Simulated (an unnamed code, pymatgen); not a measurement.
# What does FeBiS4 look like in a diffractometer?

```cif
data_sample
_cell_length_a 8.26786
_cell_length_b 8.41461
_cell_length_c 3.80534
_cell_angle_alpha 90.0000
_cell_angle_beta 90.0000
_cell_angle_gamma 90.0000
_space_group_name_H-M_alt 'Cmmm'
_space_group_IT_number 65
loop_
_space_group_symop_operation_xyz
  'x,y,z'
  '-x,-y,-z'
  '-x,-y,z'
  'x,y,-z'
  'x,-y,-z'
  '-x,y,z'
  '-x,y,-z'
  'x,-y,z'
  'x+1/2,y+1/2,z'
  '-x+1/2,-y+1/2,-z'
  '-x+1/2,-y+1/2,z'
  'x+1/2,y+1/2,-z'
  'x+1/2,-y+1/2,-z'
  '-x+1/2,y+1/2,z'
  '-x+1/2,y+1/2,-z'
  'x+1/2,-y+1/2,z'
loop_
_atom_site_label
_atom_site_type_symbol
_atom_site_fract_x
_atom_site_fract_y
_atom_site_fract_z
_atom_site_occupancy
  Bi1 Bi 0.500000 0.000000 0.500000 1
  Fe1 Fe 0.000000 0.000000 0.000000 1
  S1 S 0.15889 0.000000 0.500000 1
  S2 S 0.500000 0.22988 0.000000 1
```

The structure is made up (other elements in a known structure type) and was relaxed with DFT (PBE) in that symmetry; it need not be stable.

Give the powder pattern for Co Kα1 X-rays, λ = 1.78896 Å, 2θ from 0° to 75° (the 25 strongest lines; no thermal factor).

```tsv
2θ (°)	d (Å)	I	hkl
17.448	5.8975	55.2	110
24.550	4.2073	74.1	020
24.992	4.1339	93.7	200
27.190	3.8053	16.8	001
32.490	3.1975	100.0	111
35.317	2.9487	24.7	220
36.956	2.8222	57.6	021
39.940	2.6191	29.4	310
45.133	2.3308	29.3	221
48.495	2.1781	45.8	131
48.988	2.1574	70.3	311
50.327	2.1037	23.4	040
51.284	2.0670	12.4	400
54.132	1.9658	9.2	330
56.084	1.9027	17.6	002
56.991	1.8749	19.1	240
61.614	1.7465	42.8	331
62.123	1.7336	12.3	022
62.332	1.7284	15.5	202
64.878	1.6676	9.0	421
68.041	1.5987	8.8	222
71.053	1.5393	11.6	312
72.477	1.5131	8.7	151
73.640	1.4925	12.5	511
74.701	1.4744	8.0	440
```

The strongest lines are 111 at 32.49°, 200 at 24.99° and 020 at 24.55°. Calculated with pymatgen: kinematic powder X-ray diffraction, neutral independent atoms without anomalous dispersion, Lorentz-polarisation factor of an unpolarised beam without monochromator.

Intensity goes as |F|² × multiplicity × Lorentz-polarisation factor, with F = Σ f exp(−B s²) × Σ exp 2πi(hx + ky + lz) over the elements, s = sin θ/λ (f in electrons):

| hkl | s (Å⁻¹) | Bi: f·T × phase sum | Fe: f·T × phase sum | S: f·T × phase sum | abs F | m | LP | I |
| --- | --- | --- | --- | --- | --- | --- | --- | --- |
| 111 | 0.156 | 73.84 × (2.00) | 21.61 × (2.00) | 12.38 × (-2.67) | 157.8 | 8 | 22.8 | 100.0 |
| 110 | 0.085 | 79.56 × (-2.00) | 24.22 × (2.00) | 14.63 × (1.66) | 86.4 | 4 | 84.0 | 55.2 |
| 040 | 0.238 | 67.18 × (2.00) | 18.75 × (2.00) | 10.20 × (7.50) | 248.3 | 2 | 8.6 | 23.4 |

For 111, |F| is 54 % of what all atoms in phase would give; for 110 it is 27 %.

Give the powder pattern for neutrons of λ = 1.622 Å, 2θ from 5° to 55° (lines of intensity 1 or more; isotropic B of 0.73 Å² (Bi), 1.21 Å² (Fe) and 1.25 Å² (S)).

```tsv
2θ (°)	d (Å)	I	hkl
15.808	5.8975	7.8	110
22.228	4.2073	61.4	020
22.627	4.1339	81.6	200
29.386	3.1975	86.3	111
31.928	2.9487	18.8	220
33.400	2.8222	17.7	021
33.676	2.7997	12.5	201
35.555	2.6562	5.1	130
36.077	2.6191	4.4	310
40.723	2.3308	1.3	221
43.721	2.1781	56.7	131
44.161	2.1574	100.0	311
45.352	2.1037	37.0	040
46.203	2.0670	17.4	400
50.459	1.9027	31.5	002
51.261	1.8749	30.4	240
51.845	1.8552	5.6	420
53.040	1.8163	6.5	401
53.215	1.8108	1.1	112
```

The strongest lines are 311 at 44.16°, 111 at 29.39° and 200 at 22.63°. Calculated with pymatgen: kinematic powder neutron diffraction, constant wavelength, bound coherent scattering lengths of natural elements, Lorentz factor 1/(sin² θ cos θ), nuclear scattering alone.

Intensity goes as |F|² × multiplicity × Lorentz factor, with F = Σ b exp(−B s²) × Σ exp 2πi(hx + ky + lz) over the elements, s = sin θ/λ (b in fm):

| hkl | s (Å⁻¹) | Bi: b·T × phase sum | Fe: b·T × phase sum | S: b·T × phase sum | abs F | m | L | I |
| --- | --- | --- | --- | --- | --- | --- | --- | --- |
| 311 | 0.232 | 8.20 × (2.00) | 8.86 × (2.00) | 2.66 × (3.45) | 43.3 | 8 | 7.6 | 100.0 |
| 130 | 0.188 | 8.31 × (-2.00) | 9.05 × (2.00) | 2.72 × (3.65) | 11.4 | 4 | 11.3 | 5.1 |
| 200 | 0.121 | 8.44 × (2.00) | 9.28 × (2.00) | 2.80 × (2.35) | 42.0 | 2 | 26.5 | 81.6 |

For 311, |F| is 78 % of what all atoms in phase would give; for 130 it is 20 %.

Scattering powers: Bi Z = 83, b = 8.532 fm, Fe Z = 26, b = 9.45 fm and S Z = 16, b = 2.847 fm.

What the underlying runs cost (FeBiS4), all on 4 threads of Arm Neoverse V2, shared host:

| program | run | level | atoms | k-mesh | cutoff | wall time |
| --- | --- | --- | --- | --- | --- | --- |
| pymatgen | X-ray powder pattern | – | – | – | – | 1.1 s |
| pymatgen | neutron powder pattern | – | – | – | – | 1.6 s |
| unnamed code | cell relaxation | PBE, spin-polarised | 6 | 5×5×7 | 420 eV | 49 s |

[Logs are printed without paths, hosts, clocks, repeated set-up lines and the standing remarks that a program may print on its own settings, such as how far it seeks lower states.]

[A formula made up here can match a known compound.]
